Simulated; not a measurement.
# Simulated STM of 1T-PdSTe, 2 layers, AA, part 3 of 4

Wanted: filled- and empty-state images of 1T-PdSTe, 2 layers, AA.

Plane-wave DFT, r2SCAN-D4, built-in PAW (the session's first sound run).

So far. Step 2 (Relaxing the slab): The lattice constant a goes from 3.790 to 3.778 Å.

## Step 3: Band densities for the images (continued)

Level of this step: plane-wave DFT, r2SCAN-D4, built-in PAW; Tersoff-Hamann images.

Band density in the ca plane at fractional y = 0.000, with atoms of Pd within 0.2 Å of it.

Ten steps, logarithmic in the rise over the least value, from '0' (0.0 Å⁻³) to '9' (1.2 Å⁻³), each cell a mean:
```
00000000000000112368997521011235899864210000
00000000000011122346775321112234577643211000
00000000000012333344443332223334444444321000
00000000000123344433333443333444333444432100
00000000000123444433223444334444323444432100
00000000000123444433223443334444333444432100
00000000000112334433333333223344444444332100
00000000000011223345654322122334566543221000
00000000000001112357886421111234789753210000
00000000000000011479998531001136999974210000
```
Columns run along c (16.0 Å, from fractional 0.11 to 0.76 of the cell), rows up along a (3.8 Å). Atoms in or near the plane, at fractional coordinates: Pd at (0.41, 0.00), Pd at (0.61, 0.00).

By hand: a state at energy E under a flat barrier decays with κ = 0.512 √(barrier in eV) Å⁻¹. For the window at +1.2 V the mean barrier is 6.24 − (+0.60) = 5.64 eV, so κ = 1.22 Å⁻¹ for states at the zone centre; the fit gives 1.33 Å⁻¹. It is larger, as for states with momentum along the surface, which decay faster.

Over the biases and setpoints the corrugation runs from 0.18 to 0.83 Å.

## Step 4: Another functional: hamiltonian.xc = "lda"

This step: plane-wave DFT, LDA, built-in PAW; Tersoff-Hamann images, but for the change named below.

The geometry is kept and the functional is LDA; other changes against the main runs: but for the change named below files, cutoff 500 → 420 and no dispersion term, which doesn't act on the electrons.

input.yaml reads:

```yaml
crystal:
  lattice:
    - [3.7782517102, 0.0, 0.0]
    - [-1.8891258551, 3.272061963, 0.0]
    - [0.0, 0.0, 24.5687462939]
  atoms:
    - { symbol: Te, position: [0.6666666667, 0.3333333333, 0.3459679993] }
    - { symbol: Pd, position: [0.0, 0.0, 0.4074025535] }
    - { symbol: S, position: [0.3333333333, 0.6666666667, 0.4553360555] }
    - { symbol: Te, position: [0.6666666667, 0.3333333333, 0.5490429377] }
    - { symbol: Pd, position: [0.0, 0.0, 0.6066088785] }
    - { symbol: S, position: [0.3333333333, 0.6666666667, 0.6540320007] }
kpoints:
  mp_grid: { grid: [18, 18, 1] }
hamiltonian:
  xc: lda
scf:
  occupations: { method: fermi_dirac, width: 0.05 }
  convergence: { dr2_threshold: 1.0e-09 }
  n_extra_bands: 13
efield:
  axis: 3
  dipole_correction: true
  ramp_position: 0.97
  ramp_width: 0.06
output:
  band_densities: [{ e_range: [-2.0, 0] }, { e_range: [0, 2.0] }]
  write_potential: true
  write_density: true
  volumetric_format: npy
```

The run is started by

```sh
$ dft run input.yaml --threads 4 --pin off --max-ram 6144MiB --backend cpu --events-out ev --progress --plain --runs-dir out
```

Numbers of over 12 decimals in the logs are rounded to 6 here.

The program printed:

```text
[...]
Crystal: 6 atoms, lattice volume = 303.735 Å³
Basis set: ecut = 420 eV, 5927 PW (Γ)
Bands: 53, of which v1, the nominal top of the filled ones, is band 40 counted from 1 (39 counted from 0)
Symmetry: 6 space group operations
[...]
k-points: 37 of 324 (time reversal used)
[...]
SCF iter   1: F=—  HF=-29083.944907 eV  |F-HF|=—  |Δ(HF+E_count)|=         —  Δρ=6.56e-3  dr2=5.88e-1  ethr=1.77e-3  p=-0.118 e·Å  D=-7.02e-2 V/Å  ΔV_dip=1.72 eV  dr2_dipole=2.38e-1  V_vac-E_F(+/−)=6.30/4.58 eV  ⟨swp⟩=10.7  Hψ=10417  notcnv=0  defer=76
[...]
SCF iter  11: F=-29083.907013 eV  HF=-29083.907013 eV  |F-HF|=2.07e-10  |Δ(HF+E_count)|=  1.96e-10  Δρ=3.04e-7  dr2=2.69e-10  ethr=1.25e-12  p=-0.107 e·Å  D=-6.35e-2 V/Å  ΔV_dip=1.56 eV  dr2_dipole=1.55e-11  V_vac-E_F(+/−)=6.22/4.66 eV  ⟨swp⟩=16.9  Hψ=7517  notcnv=0
SCF 1 converged in 11 iterations: F = -29083.907013 eV  dr2 = 2.69e-10
[...]
SCF converged after 11 iterations
Free energy (F): -29083.907013 eV
[...]
Internal energy: -29083.893209 eV  (E = F + TS)
E sigma→0 (E₀):  -29083.900111 eV
Entropy (-TS):   -0.013804 eV (-2.301 meV/atom)
Fermi energy:    1.565923 eV
Dipole field:    D = -0.063487 V/Å  (p = -0.106565 e·Å, saw-weighted, corrected)
Work function:   Φ+ = 6.2158 eV   Φ− = 4.6560 eV
[...]
--- Band table (eV; the first three rows and the last of 37) ---
  k-point 0: bands = [... 36 lower, 0.8005, 1.4144, 1.4144, 1.9991, 3.1783, 3.1783, 3.7572, 3.7572, ... 9 higher]
  k-point 1: bands = [... 36 lower, 0.7782, 1.3246, 1.3968, 2.1044, 2.9639, 3.1225, 3.5584, 3.7280, ... 9 higher]
  k-point 2: bands = [... 36 lower, 0.7038, 1.1895, 1.3330, 2.0236, 2.6972, 2.9887, 3.1067, 3.6543, ... 9 higher]
  k-point 36: bands = [... 36 lower, -0.5324, -0.3814, -0.1619, 0.1818, 1.1671, 2.2920, 2.7224, 3.5634, ... 9 higher]
--- Band densities, each state counted as filled ---
  window                                       electrons  max residual (eV)  cut levels
  e_range: [-2, 0]                              7.728395             5.2e-6           0
  e_range: [0, 2]                               7.740741             4.2e-4           0
```

The job ended after 17 s (4 threads of Arm Neoverse V2, shared host; peak memory 1 GiB; 67 s of CPU time).

Numbers from this step:

```
energy at zero smearing        : -29083.9001 eV
work function, upper face      : 6.216 eV
work function, lower face      : 4.656 eV
dipole along the normal        : -0.1066 e·Å
decay constant at -2 V         : 1.411 Å⁻¹
decay constant at +2 V         : 1.298 Å⁻¹
step between the vacuum levels : 1.560 eV
```

Tip height over the top atom over a1 and a2. Constant current at the density 5.896e-04 e/Å^3, sample bias -2 V.

Values in Å, 12 rows by 16 columns, each cell a mean:
```
2.06 2.16 2.29 2.41 2.50 2.57 2.61 2.63 2.63 2.60 2.54 2.47 2.37 2.24 2.12 2.03
2.21 2.33 2.45 2.56 2.63 2.68 2.70 2.71 2.69 2.64 2.58 2.49 2.37 2.24 2.14 2.12
2.36 2.48 2.58 2.66 2.71 2.75 2.76 2.75 2.71 2.66 2.57 2.47 2.35 2.24 2.19 2.24
2.47 2.57 2.66 2.72 2.76 2.78 2.78 2.75 2.70 2.63 2.54 2.43 2.32 2.24 2.26 2.35
2.55 2.63 2.70 2.75 2.77 2.77 2.75 2.71 2.65 2.57 2.46 2.36 2.27 2.26 2.33 2.43
2.57 2.64 2.70 2.73 2.74 2.73 2.69 2.64 2.57 2.48 2.37 2.28 2.24 2.28 2.37 2.48
2.56 2.62 2.65 2.67 2.67 2.64 2.60 2.53 2.45 2.36 2.27 2.22 2.22 2.30 2.39 2.48
2.51 2.55 2.57 2.57 2.56 2.52 2.47 2.40 2.32 2.25 2.19 2.19 2.22 2.29 2.37 2.44
2.41 2.43 2.44 2.43 2.40 2.37 2.32 2.27 2.23 2.21 2.20 2.21 2.23 2.27 2.32 2.36
2.27 2.27 2.27 2.27 2.26 2.26 2.26 2.27 2.27 2.28 2.28 2.27 2.25 2.25 2.25 2.26
2.11 2.11 2.13 2.17 2.23 2.28 2.33 2.37 2.39 2.40 2.38 2.35 2.30 2.23 2.18 2.13
2.00 2.04 2.13 2.24 2.34 2.42 2.48 2.51 2.52 2.51 2.47 2.42 2.34 2.23 2.13 2.04
```
Columns: a1 from 0 to 0.963; rows upwards: a2 from 0 to 0.963.

Tip height over the top atom over a1 and a2. Constant current at the density 5.537e-04 e/Å^3, sample bias +2 V.

Ten even steps from '0' (2.22 Å) to '9' (2.72 Å):
```
001123455667777766554321100
011234566777777776654321100
112345667788888776654321100
123456778888888877654321111
234567788999998877654322112
345677889999998877654322122
456678899999998876654322223
456788999999998876543322233
567789999999998776543322334
567889999999988765543222345
677889999999887765433223345
677889999998877654332223345
677889999988776544322223445
677888888887765543222223455
677788888777655432222223455
667777777766544322111223445
566677766655443221111223445
556666665554332211111223345
455555554443322211112223344
444444443333222211122223333
333333333322222222222222333
222222222222222222222222222
111112222223333333333222222
111111122333344444333322111
000011223344445544443322110
000012233455555555543322100
000112344556666665544321100
```
Columns: a1 from 0 to 0.963; rows upwards: a2 from 0 to 0.963.

The work function comes to 6.22 eV, -0.03 eV from the first level.

## Step 5: Another functional: hamiltonian.xc = "pbe"

This step: plane-wave DFT, PBE, built-in PAW; Tersoff-Hamann images, but for the change named below.

The geometry is kept and the functional is PBE; other changes against the main runs: but for the change named below files, cutoff 500 → 420 and no dispersion term, which doesn't act on the electrons.

Changes to input.yaml since step 4:

```diff
@@ -15,3 +15,3 @@
 hamiltonian:
-  xc: lda
+  xc: pbe
 scf:
```

The program printed:

```text
[...]
Crystal: 6 atoms, lattice volume = 303.735 Å³
Basis set: ecut = 420 eV, 5927 PW (Γ)
Bands: 53, of which v1, the nominal top of the filled ones, is band 40 counted from 1 (39 counted from 0)
Symmetry: 6 space group operations
[...]
k-points: 37 of 324 (time reversal used)
[...]
SCF iter   1: F=—  HF=-29710.844007 eV  |F-HF|=—  |Δ(HF+E_count)|=         —  Δρ=2.65e-3  dr2=1.37e-1  ethr=1.77e-3  p=-0.118 e·Å  D=-7.02e-2 V/Å  ΔV_dip=1.72 eV  dr2_dipole=6.04e-2  V_vac-E_F(+/−)=6.04/4.32 eV  ⟨swp⟩=10.1  Hψ=10171  notcnv=0  defer=86
[...]
SCF iter  11: F=-29710.844184 eV  HF=-29710.844184 eV  |F-HF|=1.46e-11  |Δ(HF+E_count)|=  9.06e-10  Δρ=1.99e-7  dr2=2.16e-10  ethr=1.25e-12  p=-0.111 e·Å  D=-6.59e-2 V/Å  ΔV_dip=1.62 eV  dr2_dipole=6.15e-12  V_vac-E_F(+/−)=6.01/4.39 eV  ⟨swp⟩=16.4  Hψ=7242  notcnv=0
SCF 1 converged in 11 iterations: F = -29710.844184 eV  dr2 = 2.16e-10
[...]
SCF converged after 11 iterations
Free energy (F): -29710.844184 eV
[...]
Internal energy: -29710.830760 eV  (E = F + TS)
E sigma→0 (E₀):  -29710.837472 eV
Entropy (-TS):   -0.013424 eV (-2.237 meV/atom)
Fermi energy:    1.829926 eV
Dipole field:    D = -0.065878 V/Å  (p = -0.110579 e·Å, saw-weighted, corrected)
Work function:   Φ+ = 6.0061 eV   Φ− = 4.3875 eV
[...]
--- Band table (eV; the first three rows and the last of 37) ---
  k-point 0: bands = [... 36 lower, 1.0360, 1.6710, 1.6710, 2.2813, 3.4386, 3.4386, 4.0269, 4.0269, ... 9 higher]
  k-point 1: bands = [... 36 lower, 1.0137, 1.5852, 1.6529, 2.3768, 3.2298, 3.3834, 3.8326, 3.9978, ... 9 higher]
  k-point 2: bands = [... 36 lower, 0.9396, 1.4534, 1.5879, 2.2859, 2.9661, 3.2506, 3.3923, 3.9245, ... 9 higher]
  k-point 36: bands = [... 36 lower, -0.2992, -0.1081, 0.0883, 0.4229, 1.4250, 2.5736, 2.9905, 3.8415, ... 9 higher]
--- Band densities, each state counted as filled ---
  window                                       electrons  max residual (eV)  cut levels
  e_range: [-2, 0]                              7.728395             4.9e-6           0
  e_range: [0, 2]                               7.691358             4.0e-4           0
```

The job ended after 17 s (4 threads; peak memory 1 GiB).

This step gave:

| Quantity | Value |
| --- | --- |
| energy at zero smearing | -29710.8375 eV |
| work function, upper face | 6.006 eV |
| work function, lower face | 4.388 eV |
| dipole along the normal | -0.1106 e·Å |
| decay constant at -2 V | 1.386 Å⁻¹ |
| decay constant at +2 V | 1.266 Å⁻¹ |
| step between the vacuum levels | 1.619 eV |

Tip height over the top atom over a1 and a2. Constant current at the density 5.991e-04 e/Å^3, sample bias -2 V.

Values in Å, 12 rows by 16 columns, each cell a mean:
```
2.03 2.15 2.28 2.41 2.50 2.57 2.62 2.63 2.63 2.60 2.55 2.47 2.37 2.23 2.10 2.00
2.20 2.33 2.45 2.56 2.63 2.68 2.71 2.71 2.69 2.65 2.58 2.49 2.37 2.23 2.12 2.10
2.36 2.48 2.58 2.66 2.72 2.75 2.76 2.75 2.72 2.66 2.58 2.47 2.35 2.22 2.17 2.22
2.47 2.58 2.66 2.73 2.77 2.78 2.78 2.76 2.71 2.64 2.54 2.43 2.31 2.23 2.25 2.34
2.55 2.64 2.70 2.75 2.78 2.78 2.76 2.72 2.66 2.57 2.46 2.35 2.26 2.25 2.32 2.43
2.58 2.65 2.70 2.73 2.74 2.73 2.70 2.64 2.57 2.48 2.36 2.27 2.22 2.27 2.37 2.47
2.56 2.62 2.66 2.68 2.67 2.65 2.60 2.53 2.45 2.35 2.25 2.20 2.21 2.29 2.39 2.48
2.51 2.55 2.57 2.58 2.56 2.52 2.47 2.39 2.31 2.23 2.17 2.16 2.20 2.28 2.37 2.44
2.40 2.43 2.44 2.43 2.40 2.36 2.31 2.26 2.22 2.19 2.17 2.18 2.21 2.26 2.31 2.36
2.26 2.27 2.27 2.26 2.25 2.24 2.24 2.25 2.26 2.27 2.26 2.25 2.24 2.23 2.24 2.25
2.09 2.09 2.11 2.16 2.21 2.27 2.33 2.37 2.39 2.39 2.37 2.34 2.29 2.22 2.16 2.11
1.97 2.02 2.11 2.23 2.33 2.41 2.48 2.51 2.52 2.51 2.47 2.42 2.33 2.22 2.11 2.01
```
Columns: a1 from 0 to 0.963; rows upwards: a2 from 0 to 0.963.

Tip height over the top atom over a1 and a2. Constant current at the density 5.570e-04 e/Å^3, sample bias +2 V.

Ten even steps from '_' (2.20 Å) to '@' (2.73 Å):
```
____....::--==++++****##########****++++==--::....____
__....::--==++****################****++==--::....____
....::--==++**######%%%%%%%%%%######**++==--::....____
::::--==++**####%%%%%%%%%%%%%%%%####**++==--::::......
::--==++**####%%%%@@@@@@@@@@%%%%####**++==--::::....::
--==++**####%%%%@@@@@@@@@@@@%%%%####**++==--::::..::::
==++**####%%%%@@@@@@@@@@@@@@%%%%####**++==--::::::::--
==++**##%%%%@@@@@@@@@@@@@@@@%%%%##**++====--::::::--==
++**####%%@@@@@@@@@@@@@@@@@@%%####**++==----::::----==
++**##%%%%@@@@@@@@@@@@@@@@%%%%##**++++==--::::::--==++
**####%%%%@@@@@@@@@@@@@@%%%%####**++==----::::----==++
**####%%%%@@@@@@@@@@@@%%%%####**++==----::::::----==++
**####%%%%@@@@@@@@@@%%%%####**++++==--::::::::--==++++
**####%%%%%%%%%%%%%%%%####**++++==--::::::::::--==++++
**######%%%%%%%%%%######**++++==--::::....::::--==++++
****################****++++==--::::......::::--==++++
++****##########****++++====--::::........::::--====++
++++************++++++==----::::..........::::----==++
==++++++++++++++======----::::............::::----====
==================------::::::..........::::::------==
--------------------::::::::::::::::::::::::::::------
::::::::::::::::::::::::::::::::::::::::::::::::::::::
::......::::::::::::::--------------------::::::::::::
..............::::--------==========--------::::......
________....::::----======++++++++======----::::....__
________..::::--====++++++++++++++++++====--::::..____
______..::::--====++++************++++====--::::..____
```
Columns: a1 from 0 to 0.963; rows upwards: a2 from 0 to 0.963.

The work function comes to 6.01 eV, -0.24 eV from the first level.

## Step 6: Another functional: hamiltonian.xc = "hse06"

This step: plane-wave DFT, HSE06, built-in PAW; Tersoff-Hamann images, but for the change named below.

The geometry is kept and the functional is HSE06; other changes against the main runs: but for the change named below files, cutoff 500 → 420, k-mesh 18×18×1 → 8×8×1 and no dispersion term, which doesn't act on the electrons.

Changes to input.yaml since step 5:

```diff
@@ -13,5 +13,5 @@
 kpoints:
-  mp_grid: { grid: [18, 18, 1] }
+  mp_grid: { grid: [8, 8, 1] }
 hamiltonian:
-  xc: pbe
+  xc: hse06
 scf:
```

The program printed:

```text
[...]
Crystal: 6 atoms, lattice volume = 303.735 Å³
Basis set: ecut = 420 eV, 5927 PW (Γ)
Bands: 53, of which v1, the nominal top of the filled ones, is band 40 counted from 1 (39 counted from 0)
Symmetry: 6 space group operations
[...]
k-points: 10 of 64 (time reversal used)
[...]
k-point 9: bands = [... 36 lower, -1.3200, -1.1165, -0.4555, -0.2164, 1.4506, 2.6135, 3.1949, 4.0464, ... 9 higher]
--- Band densities, each state counted as filled ---
  window                                       electrons  max residual (eV)  cut levels
  e_range: [-2, 0]                              5.500000             2.6e-4           0
  e_range: [0, 2]                               6.000000             9.1e-5           0
[key lines of the parts left out:]
Free energy (F): -29725.444562 eV
Fermi energy:    1.649368 eV
Dipole field:    D = -0.077047 V/Å  (p = -0.129326 e·Å, saw-weighted, corrected)
Work function:   Φ+ = 6.3166 eV   Φ− = 4.4237 eV
```

Wall time 96 s (4 threads); peak memory 3.9 GiB.

The work function comes to 6.32 eV, +0.07 eV from the first level.

## Step 7: A changed input

This step: plane-wave DFT, r2SCAN-D4, built-in PAW; Tersoff-Hamann images.

A run with a changed input: it repeats the earlier run that gave the images with kpoints.mp_grid.grid from [18, 18, 1] to [5, 5, 1]; its output block differs too.

Changes to input.yaml since step 6:

```diff
@@ -13,5 +13,6 @@
 kpoints:
-  mp_grid: { grid: [8, 8, 1] }
+  mp_grid: { grid: [5, 5, 1] }
 hamiltonian:
-  xc: hse06
+  xc: r2scan
+  dispersion: d4
 scf:
```

The program printed:

```text
[...]
Crystal: 6 atoms, lattice volume = 303.735 Å³
Basis set: ecut = 500 eV, 7637 PW (Γ), exchange–correlation on 120×120×720 points (64 copies of the dense FFT grid, shifted against one another)
Bands: 53, of which v1, the nominal top of the filled ones, is band 40 counted from 1 (39 counted from 0)
Symmetry: 6 space group operations
[...]
k-points: 5 of 25 (time reversal used)
[...]
SCF iter   1: F=—  HF=-29774.737448 eV  |F-HF|=—  |Δ(HF+E_count)|=         —  Δρ=5.29e-3  dr2=5.62e-2  dr2_τ=7.04e-2  ethr=1.77e-3  p=-0.118 e·Å  D=-7.02e-2 V/Å  ΔV_dip=1.72 eV  dr2_dipole=6.07e-3  V_vac-E_F(+/−)=6.17/4.45 eV  ⟨swp⟩=11.0  Hψ=1407  notcnv=0  defer=9
[...]
SCF iter  14: F=-29774.814345 eV  HF=-29774.814345 eV  |F-HF|=5.86e-10  |Δ(HF+E_count)|=  4.98e-10  Δρ=1.68e-7  dr2=6.12e-10  dr2_τ=5.82e-12  ethr=1.00e-12  p=-0.122 e·Å  D=-7.25e-2 V/Å  ΔV_dip=1.78 eV  dr2_dipole=1.34e-10  V_vac-E_F(+/−)=6.28/4.50 eV  ⟨swp⟩=4.6  Hψ=695  notcnv=0
SCF 1 converged in 14 iterations: F = -29774.814345 eV  dr2 = 6.12e-10
[...]
SCF converged after 14 iterations
[...]
Free energy (F): -29774.814345 eV
[...]
Internal energy: -29774.802005 eV  (E = F + TS)
E sigma→0 (E₀):  -29774.808175 eV
Entropy (-TS):   -0.012339 eV (-2.057 meV/atom)
Fermi energy:    1.669548 eV
Dipole field:    D = -0.072516 V/Å  (p = -0.121722 e·Å, saw-weighted, corrected)
Work function:   Φ+ = 6.2776 eV   Φ− = 4.4959 eV
[...]
--- Band table (eV; the first three rows and the last of 5) ---
  k-point 0: bands = [... 36 lower, 0.7375, 1.4465, 1.4465, 2.1598, 3.2851, 3.2851, 3.9164, 3.9164, ... 9 higher]
  k-point 1: bands = [... 36 lower, 0.3624, 0.9931, 1.0812, 1.3925, 2.2407, 2.8718, 3.1512, 3.7051, ... 9 higher]
  k-point 2: bands = [... 36 lower, -0.7255, -0.2728, -0.0765, 0.8577, 2.2422, 2.6986, 3.2569, 3.7398, ... 9 higher]
  k-point 4: bands = [... 36 lower, -0.8509, -0.7806, 0.1328, 0.2924, 1.7475, 2.3624, 3.0587, 3.6531, ... 9 higher]
--- Band densities, each state counted as filled ---
  window                                       electrons  max residual (eV)  cut levels
  e_range: [-2, 0]                              7.600000             1.9e-6           0
  e_range: [0, 2]                               6.960000             2.8e-5           0
```

Elapsed: 8.4 s, on 4 threads; peak memory 1.2 GiB.

```csv
quantity,this run,earlier run,difference
"work function, upper face (eV)",6.278,6.245,0.033
"work function, lower face (eV)",4.496,4.492,0.0036
dipole along the normal (e·Å),-0.1217,-0.1197,-0.0020
decay constant at -2 V (Å⁻¹),1.442,1.438,0.0041
"corrugation at -2 V, setpoint from 2.5 Å (Å)",0.8103,0.8318,-0.021
decay constant at +2 V (Å⁻¹),1.314,1.307,0.0068
"corrugation at +2 V, setpoint from 2.5 Å (Å)",0.4939,0.4910,0.0029
```

What moves beyond 0.01 in its unit (for the dipole 0.5 % and 5e-5 e·Å, for corrugations under 0.1 Å a tenth of their size): dipole along the normal (-0.002 e·Å), work function, upper face (+0.033 eV) and corrugation at -2 V, setpoint from 2.5 Å (-0.0215 Å).

The change shows in the results, which are not taken further.

[end of part 3 of 4]

[Logs are printed without paths, hosts, clocks, repeated set-up lines and the standing remarks that a program may print on its own settings, such as how far it seeks lower states.]

[Hosts, paths, dates, database ids (printed as entryN), source tags and the programs' standing remarks are cut or masked in the printed files.]
